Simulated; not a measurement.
**What do other settings change for graphene/1T-TiSe2 heterobilayer (65 atoms)?**

The cell holds 65 atoms: 38 C, 9 Ti and 18 Se. Its edges and angles: a = 10.671 Å, b = 10.671 Å, c = 18.460 Å, α = 90.0°, β = 90.0°, γ = 120.0°. It derives from C and TiSe2. 19 cells of graphene (a = 2.46 Å, strained -0.48 %) and 9 cells of 1T-TiSe2 (a = 3.54 Å, +0.48 %) on one hexagonal cell, twist 36.59 deg; facing planes 3.36 Å apart; 12 Å of vacuum; displaced by a Gaussian of 0.01 Å. Regions: layer 1, 38 atoms (38 C); layer 2, 27 atoms (9 Ti and 18 Se). Vacuum lies along c.

Geometry: as built.

Reference run: Kohn-Sham DFT, PBE+D3(BJ), PAW (set soft_2, large core), plane waves, cutoff 420 eV, k-mesh 2×2×1, fermi-dirac smearing of 0.025 eV.

* r.m.s. force component: 0.4443 eV/Å
* SCF cycles: 12
* time: 34 s on 8 threads of Intel Xeon Platinum 8488C (Sapphire Rapids), shared host

**Question.** The same geometry is run again with each of these changes. How far do the results move, and how long does each run take?
- Γ point alone
- own harder PAW set (820 eV)
- cutoff 600 eV
- functional PBEsol+D3(BJ)
- accuracy high
- support functions medium

Differences are against the plane-wave reference (Kohn-Sham DFT, PBE+D3(BJ), PAW (set soft_2, large core), plane waves), whose r.m.s. force component is 0.444 eV/Å. Energies are set beside the reference only for runs with its functional, potentials and electron count. Times are for 8 threads of Intel Xeon Platinum 8488C (Sapphire Rapids), shared host. The reference's time includes the DOS and grids, which some other runs skip.

| run | Δ force, r.m.s. (meV/Å) | share of r.m.s. force (%) | Δ energy (meV/atom) | cycles | time | host memory (GiB) |
| --- | --- | --- | --- | --- | --- | --- |
| reference | - | - | - | 12 | 34 s | 8.4 |
| Γ point alone | 61.2 | 13.8 | 8.53 | 23 | 9.8 s | 1.9 |
| own harder PAW set (820 eV) | 1.47 | 0.330 | - | 17 | 2.4 min | 12 |
| cutoff 600 eV | 0.371 | 0.0835 | -2.20 | 12 | 63 s | 14 |
| functional PBEsol+D3(BJ) | 74.6 | 16.8 | - | 15 | 38 s | 8.4 |
| accuracy high | 0.006 | 0.0013 | 0 | 12 | 35 s | 8.6 |
| support functions medium | 0.461 | 0.104 | -2.61 | 13 | 38 s | 3.2 |

Among the changes of functional, dispersion, potentials or spin set against this reference, functional PBEsol+D3(BJ) moves the forces most, by 75 meV/Å r.m.s. (17 %). Among numerical settings the force difference runs from 0.006 meV/Å (accuracy high) to 61 meV/Å (Γ point alone). Differences between support functions and plane waves include what basis error the plane-wave run still has. The slab bears a dipole and has periodic images along its normal, so a spurious field crosses the vacuum. The main run has no spin polarisation, so moments on Ti can't form in it, and no Hubbard term.

[Hosts, paths, dates, database ids (printed as entryN), source tags and the programs' standing remarks are cut or masked in the printed files.]
